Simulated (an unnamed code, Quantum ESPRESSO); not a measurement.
# honeycomb AsSb, 1 layer in a field-effect set-up, part 3 of 8

Aim: where the induced charge goes and how the bands change when honeycomb AsSb, 1 layer is doped by a gate.

Quantum ESPRESSO 7.5; plane-wave DFT, PBE, GBRV ultrasoft pseudopotentials; geometry by the unnamed code with PAW datasets.

So far. Step 3 (Self-consistent run: neutral sheet, no gate): The run needed 16 iterations to bring the estimated error under 1e-07 Ry.

**6. Band structure: neutral sheet, no gate**

The density is frozen and the levels are solved along a path.

The input, g0.bands.in:

```
&control
  prefix = 'g0.bands'
  outdir = './out'
  pseudo_dir = './pseudo'
  calculation = 'bands'
  tefield = .true.
  dipfield = .true.
/
&system
  ibrav = 0
  nat = 2
  ntyp = 2
  ecutwfc = 40
  ecutrho = 200
  occupations = 'smearing'
  smearing = 'fd'
  degauss = 0.004
  edir = 3
  emaxpos = 0.234599
  eopreg = 0.01
  eamp = 0.0
  nbnd = 16
/
&electrons
  conv_thr = 1e-07
  mixing_beta = 0.4
  electron_maxstep = 120
  mixing_mode = 'local-TF'
/
ATOMIC_SPECIES
  Sb  121.7600  sb_pbe_v1.4.uspp.F.UPF
  As  74.9216  as_pbe_v1.uspp.F.UPF
CELL_PARAMETERS angstrom
  3.86416307856047 0.00000000000000 -0.00000000000000
  -1.93208153928023 3.34646339039925 0.00000000000000
  -0.00000000000000 0.00000000000000 23.52000000000000
ATOMIC_POSITIONS crystal
  Sb  0.666666666667 0.333333333333 0.467921245202
  As  0.333333333333 0.666666666667 0.532078754798
K_POINTS crystal_b
4
  0.0000000000 0.0000000000 0.0000000000 14
  0.5000000000 0.0000000000 0.0000000000 14
  0.3333333333 0.3333333333 0.0000000000 14
  0.0000000000 0.0000000000 0.0000000000 1
```

On the command line:

```bash
$ cp -r out/g0.save out/g0.bands.save
$ cp out/g0.xml out/g0.bands.xml
$ OMP_NUM_THREADS=1 mpirun -n 4 pw.x -nk 4 -in g0.bands.in > g0.bands.out
```

The program printed:

```text
[banner, memory and clock lines left out]
Program PWSCF v.7.5 starts

          URL

     Presently no symmetry can be used with electric field

     Atomic positions and unit cell read from directory:
     ./out/g0.bands.save/

     G-vector sticks info

     bravais-lattice index     =            0
     lattice parameter (alat)  =       7.3022  a.u.
     unit-cell volume          =    2052.4635 (a.u.)^3
     number of atoms/cell      =            2
     number of atomic types    =            2
     number of electrons       =        20.00
     number of Kohn-Sham states=           16
     kinetic-energy cutoff     =      40.0000  Ry
     charge density cutoff     =     200.0000  Ry
     Exchange-correlation= SLA  PW   PBE  PBE
                           (   1   4   3   4   0   0   0)

     celldm(1)=   7.302210  celldm(2)=   0.000000  celldm(3)=   0.000000
     celldm(4)=   0.000000  celldm(5)=   0.000000  celldm(6)=   0.000000

     crystal axes: (cart. coord. in units of alat)
               a(1) = (   1.000000   0.000000  -0.000000 )
               a(2) = (  -0.500000   0.866025   0.000000 )
               a(3) = (  -0.000000   0.000000   6.086700 )

     reciprocal axes: (cart. coord. in units 2 pi/alat)
               b(1) = (  1.000000  0.577350  0.000000 )
               b(2) = ( -0.000000  1.154701 -0.000000 )
               b(3) = (  0.000000  0.000000  0.164293 )

     PseudoPot. # 1 for Sb read from file:
     ./pseudo/sb_pbe_v1.4.uspp.F.UPF
     Pseudo is Ultrasoft + core correction, Zval = 15.0
     Generated by new atomic code, or converted to UPF format
     Using radial grid of  891 points,  6 beta functions with:
                l(1) =   0
                l(2) =   0
                l(3) =   1
                l(4) =   1
                l(5) =   2
                l(6) =   2
     Q(r) pseudized with  8 coefficients,  rinner =    1.350   1.350   1.350
                                                       1.350   1.350

     PseudoPot. # 2 for As read from file:
     ./pseudo/as_pbe_v1.uspp.F.UPF
     Pseudo is Ultrasoft + core correction, Zval =  5.0
     Generated by new atomic code, or converted to UPF format
     Using radial grid of  875 points,  6 beta functions with:
                l(1) =   0
                l(2) =   0
                l(3) =   1
                l(4) =   1
                l(5) =   2
                l(6) =   2
     Q(r) pseudized with  8 coefficients,  rinner =    1.300   1.300   1.300
                                                       1.300   1.300

     atomic species   valence    mass     pseudopotential
     Sb               15.00   121.76000     Sb( 1.00)
     As                5.00    74.92160     As( 1.00)

     No symmetry found

   Cartesian axes

     site n.     atom                  positions (alat units)
         1        Sb     tau(   1) = (   0.5000000   0.2886751   2.8480961  )
         2        As     tau(   2) = (  -0.0000000   0.5773503   3.2386036  )

     number of k points=    43  Fermi-Dirac smearing, width (Ry)=  0.0040
                       cart. coord. in units 2pi/alat
        k(    1) = (   0.0000000   0.0000000   0.0000000), wk =   0.0465116
        k(    2) = (   0.0357143   0.0206197   0.0000000), wk =   0.0465116
        k(    3) = (   0.0714286   0.0412393   0.0000000), wk =   0.0465116
        k(    4) = (   0.1071429   0.0618590   0.0000000), wk =   0.0465116
        k(    5) = (   0.1428571   0.0824786   0.0000000), wk =   0.0465116
        k(    6) = (   0.1785714   0.1030983   0.0000000), wk =   0.0465116
        k(    7) = (   0.2142857   0.1237179   0.0000000), wk =   0.0465116
        k(    8) = (   0.2500000   0.1443376   0.0000000), wk =   0.0465116
        k(    9) = (   0.2857143   0.1649572   0.0000000), wk =   0.0465116
        k(   10) = (   0.3214286   0.1855769   0.0000000), wk =   0.0465116
        k(   11) = (   0.3571429   0.2061965   0.0000000), wk =   0.0465116
        k(   12) = (   0.3928571   0.2268162   0.0000000), wk =   0.0465116
        k(   13) = (   0.4285714   0.2474358   0.0000000), wk =   0.0465116
        k(   14) = (   0.4642857   0.2680555   0.0000000), wk =   0.0465116
        k(   15) = (   0.5000000   0.2886751   0.0000000), wk =   0.0465116
        k(   16) = (   0.4880952   0.3092948   0.0000000), wk =   0.0465116
        k(   17) = (   0.4761905   0.3299144   0.0000000), wk =   0.0465116
        k(   18) = (   0.4642857   0.3505341   0.0000000), wk =   0.0465116
        k(   19) = (   0.4523810   0.3711537   0.0000000), wk =   0.0465116
        k(   20) = (   0.4404762   0.3917734   0.0000000), wk =   0.0465116
        k(   21) = (   0.4285714   0.4123930   0.0000000), wk =   0.0465116
        k(   22) = (   0.4166667   0.4330127   0.0000000), wk =   0.0465116
        k(   23) = (   0.4047619   0.4536324   0.0000000), wk =   0.0465116
        k(   24) = (   0.3928571   0.4742520   0.0000000), wk =   0.0465116
        k(   25) = (   0.3809524   0.4948717   0.0000000), wk =   0.0465116
        k(   26) = (   0.3690476   0.5154913   0.0000000), wk =   0.0465116
        k(   27) = (   0.3571429   0.5361110   0.0000000), wk =   0.0465116
        k(   28) = (   0.3452381   0.5567306   0.0000000), wk =   0.0465116
        k(   29) = (   0.3333333   0.5773503   0.0000000), wk =   0.0465116
        k(   30) = (   0.3095238   0.5361110   0.0000000), wk =   0.0465116
        k(   31) = (   0.2857143   0.4948717   0.0000000), wk =   0.0465116
        k(   32) = (   0.2619048   0.4536324   0.0000000), wk =   0.0465116
        k(   33) = (   0.2380952   0.4123930   0.0000000), wk =   0.0465116
        k(   34) = (   0.2142857   0.3711537   0.0000000), wk =   0.0465116
        k(   35) = (   0.1904762   0.3299144   0.0000000), wk =   0.0465116
        k(   36) = (   0.1666667   0.2886751   0.0000000), wk =   0.0465116
        k(   37) = (   0.1428571   0.2474358   0.0000000), wk =   0.0465116
        k(   38) = (   0.1190476   0.2061965   0.0000000), wk =   0.0465116
        k(   39) = (   0.0952381   0.1649572   0.0000000), wk =   0.0465116
        k(   40) = (   0.0714286   0.1237179   0.0000000), wk =   0.0465116
        k(   41) = (   0.0476190   0.0824786   0.0000000), wk =   0.0465116
        k(   42) = (   0.0238095   0.0412393   0.0000000), wk =   0.0465116
        k(   43) = (   0.0000000   0.0000000   0.0000000), wk =   0.0465116

     Dense  grid:    98313 G-vectors     FFT dimensions: (  36,  36, 216)

     Smooth grid:    70205 G-vectors     FFT dimensions: (  30,  30, 180)

     The potential is recalculated from file :
     ./out/g0.bands.save/charge-density

     negative rho (up, down):  3.804E-04 0.000E+00

     Adding external electric field

[...]
-31.4286 -31.4232 -31.3614 -31.3594 -31.3385 -14.9086  -9.6521  -5.0332
    -3.5989  -3.3587  -0.9365   0.7455   0.8961   2.0421   2.3400   2.7710

          k = 0.2143 0.1237 0.0000 (  8787 PWs)   bands (ev):

   -31.4289 -31.4214 -31.3623 -31.3596 -31.3375 -14.7529  -9.7028  -5.4421
    -3.7844  -3.3530  -1.1645   0.9000   1.0079   2.1797   2.5167   2.9487

          k = 0.2500 0.1443 0.0000 (  8787 PWs)   bands (ev):

   -31.4291 -31.4195 -31.3632 -31.3599 -31.3364 -14.5728  -9.7966  -5.7730
    -3.9618  -3.3885  -1.3435   0.9073   1.0872   2.3316   2.7172   3.1496

          k = 0.2857 0.1650 0.0000 (  8769 PWs)   bands (ev):

   -31.4294 -31.4176 -31.3642 -31.3601 -31.3353 -14.3713  -9.9430  -6.0111
    -4.1247  -3.4810  -1.4479   0.7926   1.1346   2.5280   2.9261   3.3547

          k = 0.3214 0.1856 0.0000 (  8755 PWs)   bands (ev):

   -31.4297 -31.4158 -31.3651 -31.3603 -31.3343 -14.1528 -10.1419  -6.1530
    -4.2683  -3.6313  -1.4731   0.6142   1.1562   2.7617   3.1055   3.5555

          k = 0.3571 0.2062 0.0000 (  8753 PWs)   bands (ev):

   -31.4300 -31.4142 -31.3659 -31.3605 -31.3333 -13.9245 -10.3805  -6.2084
    -4.3895  -3.8218  -1.4345   0.4206   1.1600   2.9549   3.2465   3.7894

          k = 0.3929 0.2268 0.0000 (  8742 PWs)   bands (ev):

   -31.4302 -31.4129 -31.3666 -31.3606 -31.3325 -13.6984 -10.6342  -6.1984
    -4.4859  -4.0246  -1.3577   0.2410   1.1542   2.9546   3.5077   4.0860

          k = 0.4286 0.2474 0.0000 (  8734 PWs)   bands (ev):

   -31.4304 -31.4118 -31.3671 -31.3607 -31.3319 -13.4947 -10.8690  -6.1517
    -4.5559  -4.2085  -1.2706   0.0940   1.1453   2.8672   3.8581   4.4199

          k = 0.4643 0.2681 0.0000 (  8748 PWs)   bands (ev):

   -31.4305 -31.4112 -31.3674 -31.3608 -31.3316 -13.3452 -11.0416  -6.1018
    -4.5982  -4.3400  -1.2011  -0.0049   1.1382   2.7919   4.2435   4.7128

          k = 0.5000 0.2887 0.0000 (  8748 PWs)   bands (ev):

   -31.4306 -31.4110 -31.3675 -31.3608 -31.3314 -13.2889 -11.1065  -6.0805
    -4.6124  -4.3885  -1.1742  -0.0404   1.1355   2.7635   4.5795   4.6698

          k = 0.4881 0.3093 0.0000 (  8764 PWs)   bands (ev):

   -31.4305 -31.4110 -31.3675 -31.3609 -31.3314 -13.2846 -11.1075  -6.0822
    -4.6392  -4.3877  -1.1358  -0.0401   1.1151   2.7719   4.5971   4.6758

          k = 0.4762 0.3299 0.0000 (  8772 PWs)   bands (ev):

   -31.4303 -31.4112 -31.3674 -31.3610 -31.3314 -13.2720 -11.1108  -6.0884
    -4.7134  -4.3855  -1.0286  -0.0382   1.0591   2.7972   4.6441   4.6948

          k = 0.4643 0.3505 0.0000 (  8774 PWs)   bands (ev):

   -31.4299 -31.4115 -31.3673 -31.3611 -31.3314 -13.2511 -11.1165  -6.1016
    -4.8190  -4.3824  -0.8761  -0.0298   0.9811   2.8399   4.7008   4.7357

          k = 0.4524 0.3712 0.0000 (  8762 PWs)   bands (ev):

   -31.4293 -31.4118 -31.3672 -31.3613 -31.3313 -13.2223 -11.1253  -6.1263
    -4.9355  -4.3792  -0.7188   0.0016   0.8995   2.9015   4.7471   4.8065

          k = 0.4405 0.3918 0.0000 (  8766 PWs)   bands (ev):

   -31.4287 -31.4123 -31.3671 -31.3615 -31.3313 -13.1859 -11.1377  -6.1681
    -5.0427  -4.3771  -0.6158   0.0897   0.8336   2.9846   4.7963   4.8857

          k = 0.4286 0.4124 0.0000 (  8762 PWs)   bands (ev):

   -31.4279 -31.4128 -31.3669 -31.3618 -31.3312 -13.1426 -11.1545  -6.2311
    -5.1247  -4.3775  -0.6047   0.2476   0.8016   3.0931   4.8520   4.9645

          k = 0.4167 0.4330 0.0000 (  8740 PWs)   bands (ev):

   -31.4271 -31.4134 -31.3667 -31.3621 -31.3312 -13.0933 -11.1763  -6.3145
    -5.1730  -4.3823  -0.6650   0.4255   0.8248   3.2325   4.9083   5.0381

          k = 0.4048 0.4536 0.0000 (  8752 PWs)   bands (ev):

   -31.4262 -31.4141 -31.3665 -31.3624 -31.3311 -13.0393 -11.2034  -6.4115
    -5.1876  -4.3935  -0.7614   0.5544   0.9281   3.4088   4.9315   5.0937

          k = 0.3929 0.4743 0.0000 (  8748 PWs)   bands (ev):

   -31.4253 -31.4148 -31.3663 -31.3628 -31.3310 -12.9822 -11.2356  -6.5120
    -5.1736  -4.4132  -0.8694   0.6265   1.0854   3.6272   4.8532   5.1505

          k = 0.3810 0.4949 0.0000 (  8748 PWs)   bands (ev):

   -31.4243 -31.4155 -31.3661 -31.3631 -31.3310 -12.9247 -11.2718  -6.6060
    -5.1378  -4.4430  -0.9732   0.6771   1.2374   3.8890   4.7259   5.2296

          k = 0.3690 0.5155 0.0000 (  8724 PWs)   bands (ev):

   -31.4235 -31.4161 -31.3658 -31.3635 -31.3309 -12.8701 -11.3095  -6.6858
    -5.0871  -4.4832  -1.0621   0.7216   1.3542   4.1862   4.6111   5.2921

          k = 0.3571 0.5361 0.0000 (  8724 PWs)   bands (ev):

   -31.4227 -31.4167 -31.3656 -31.3638 -31.3309 -12.8232 -11.3445  -6.7459
    -5.0286  -4.5315  -1.1293   0.7609   1.4281   4.4482   4.5841   5.2889

          k = 0.3452 0.5567 0.0000 (  8736 PWs)   bands (ev):

   -31.4222 -31.4172 -31.3655 -31.3640 -31.3308 -12.7902 -11.3708  -6.7830
    -4.9746  -4.5787  -1.1706   0.7903   1.4635   4.4409   4.8481   5.2370

          k = 0.3333 0.5774 0.0000 (  8736 PWs)   bands (ev):

   -31.4220 -31.4173 -31.3654 -31.3641 -31.3308 -12.7777 -11.3812  -6.7955
    -4.9493  -4.6019  -1.1844   0.8021   1.4719   4.4262   4.9983   5.2204

          k = 0.3095 0.5361 0.0000 (  8751 PWs)   bands (ev):

   -31.4226 -31.4169 -31.3656 -31.3638 -31.3309 -12.8352 -11.3299  -6.7461
    -5.0573  -4.5002  -1.1318   0.7401   1.4662   4.4753   4.8104   4.8902

          k = 0.2857 0.4949 0.0000 (  8735 PWs)   bands (ev):

   -31.4238 -31.4161 -31.3658 -31.3633 -31.3311 -13.0028 -11.1747  -6.6035
    -5.2708  -4.2951  -0.9872   0.5581   1.4766   4.3661   4.5594   4.6441

          k = 0.2619 0.4536 0.0000 (  8761 PWs)   bands (ev):

   -31.4251 -31.4157 -31.3659 -31.3627 -31.3315 -13.2450 -10.9439  -6.3803
    -5.4935  -4.0652  -0.7773   0.3193   1.4782   3.9379   4.2896   4.5740

          k = 0.2381 0.4124 0.0000 (  8753 PWs)   bands (ev):

   -31.4262 -31.4157 -31.3658 -31.3621 -31.3322 -13.5230 -10.6739  -6.0934
    -5.6800  -3.8385  -0.5417   0.0972   1.4399   3.5426   3.9277   4.2833

          k = 0.2143 0.3712 0.0000 (  8783 PWs)   bands (ev):

   -31.4271 -31.4162 -31.3654 -31.3615 -31.3330 -13.8100 -10.3963  -5.8573
    -5.6974  -3.6356  -0.3820  -0.0009   1.3643   3.1950   3.5642   3.9163

          k = 0.1905 0.3299 0.0000 (  8785 PWs)   bands (ev):

   -31.4277 -31.4172 -31.3647 -31.3610 -31.3341 -14.0893 -10.1393  -5.8663
    -5.3363  -3.4756  -0.4124   0.1175   1.2837   2.8911   3.2361   3.5921

          k = 0.1667 0.2887 0.0000 (  8775 PWs)   bands (ev):

   -31.4281 -31.4187 -31.3639 -31.3605 -31.3352 -14.3501  -9.9273  -5.7837
    -4.9237  -3.3718  -0.4647   0.2347   1.2406   2.6263   2.9440   3.3243

          k = 0.1429 0.2474 0.0000 (  8775 PWs)   bands (ev):

   -31.4284 -31.4204 -31.3629 -31.3601 -31.3365 -14.5853  -9.7753  -5.5735
    -4.4990  -3.3261  -0.4616   0.2369   1.2347   2.3996   2.6834   3.0939

          k = 0.1190 0.2062 0.0000 (  8781 PWs)   bands (ev):

   -31.4284 -31.4222 -31.3619 -31.3597 -31.3377 -14.7900  -9.6837  -5.2371
    -4.0851  -3.3275  -0.3980   0.1414   1.1872   2.2014   2.4586   2.8865

          k = 0.0952 0.1650 0.0000 (  8789 PWs)   bands (ev):

   -31.4283 -31.4240 -31.3610 -31.3594 -31.3389 -14.9610  -9.6402  -4.7931
    -3.7078  -3.3576  -0.2899  -0.0065   1.0322   2.0085   2.2736   2.7069

          k = 0.0714 0.1237 0.0000 (  8807 PWs)   bands (ev):

   -31.4282 -31.4256 -31.3601 -31.3592 -31.3398 -15.0960  -9.6274  -4.2717
    -3.4189  -3.3724  -0.3137  -0.0460   0.7877   1.8279   2.1251   2.5626

          k = 0.0476 0.0825 0.0000 (  8831 PWs)   bands (ev):

   -31.4281 -31.4269 -31.3595 -31.3590 -31.3406 -15.1934  -9.6294  -3.7166
    -3.4413  -3.1552  -0.6278   0.1251   0.5486   1.6902   2.0133   2.4557

          k = 0.0238 0.0412 0.0000 (  8847 PWs)   bands (ev):

   -31.4280 -31.4277 -31.3590 -31.3589 -31.3410 -15.2522  -9.6350  -3.4697
    -3.2088  -3.0152  -1.0189   0.2868   0.4002   1.6079   1.9424   2.3885

          k = 0.0000 0.0000 0.0000 (  8819 PWs)   bands (ev):

   -31.4280 -31.4280 -31.3589 -31.3589 -31.3412 -15.2719  -9.6376  -3.4786
    -2.9687  -2.9687  -1.2286   0.3531   0.3531   1.5807   1.9178   2.3651

     XML data file, pseudopotentials, collected wavefunctions

[key lines of the parts left out:]
Dipole field         -0.0003 Ry au,
```

Hardware: 4 MPI ranks of Arm Neoverse V2, shared host.

Numbers from this step:

* valence top, on the run's zero: -2.969 eV
* conduction bottom, on the run's zero: -1.473 eV
* gap by band count: 1.496 eV

Band numbers count within the set of bands kept for display. The electronic bands at the labelled points (eV, zero at the highest filled level of the SCF mesh; v1 is the highest filled band, c1 the lowest empty one):

```
  point     v4     v3     v2     v1    c1    c2    c3    c4
      Γ  -6.67  -0.51   0.00   0.00  1.74  3.32  3.32  4.55
halfway  -6.83  -2.81  -1.00  -0.42  1.62  3.87  4.05  5.30
      M  -8.14  -3.11  -1.65  -1.42  1.79  2.93  4.10  5.73
halfway  -8.21  -3.35  -2.21  -1.42  2.30  3.39  3.79  6.20
      K  -8.41  -3.83  -1.98  -1.64  1.78  3.77  4.44  7.39
halfway  -6.96  -2.82  -1.96  -0.41  2.50  3.20  4.21  5.59
      Γ  -6.67  -0.51   0.00   0.00  1.74  3.32  3.32  4.55
```

The electronic bands as a text plot (rows in eV, shown from -8.0 to 5.3 only):

```
    5.1 |+++++++++++                                    +++++++++
    4.5 |+++++                        ++++++++++++++         ++++
    3.9 |     ++++++++++++++++++++++++++++++        +++++++++
    3.4 |+++++++     +++++        ++++      +++     ++++     ++++
    2.8 |                 ++++++++             +++++    ++++++
    2.3 |  ++++++               ++++++        +++  +++++     +
    1.7 |++      +++++++++++++++      ++++++++                +++
    1.2 |
    0.6 |
    0.1 |****                                                ****
   -0.5 |**************                          ****************
   -1.1 |    *   **********                 *****       *  **
   -1.6 |     **       *********************          ** **
   -2.2 |       *               **************     ***  *
   -2.7 |        ***                          **********
   -3.3 |           ******************        ***
   -3.8 |                             ********
   -4.4 |
   -4.9 |
   -5.5 |
   -6.1 |
   -6.6 |***********                                  ***********
   -7.2 |           ****                         *****
   -7.7 |               ***                   ***
         Γ                   M           K                      Γ
```

Along this path the valence top lies at Γ and the conduction bottom between Γ and M.

(Part 3 of 8 ends here.)

[Logs are printed without paths, hosts, clocks, repeated set-up lines and the standing remarks that a program may print on its own settings, such as how far it seeks lower states.]

[Hosts, paths, dates, database ids (printed as entryN), source tags and the programs' standing remarks are cut or masked in the printed files.]

[Maps of the electrostatic potential energy from the unnamed code leave out the sawtooth potential of an applied field or a dipole correction, so their vacuum need not be flat; planar profiles and work functions include it.]
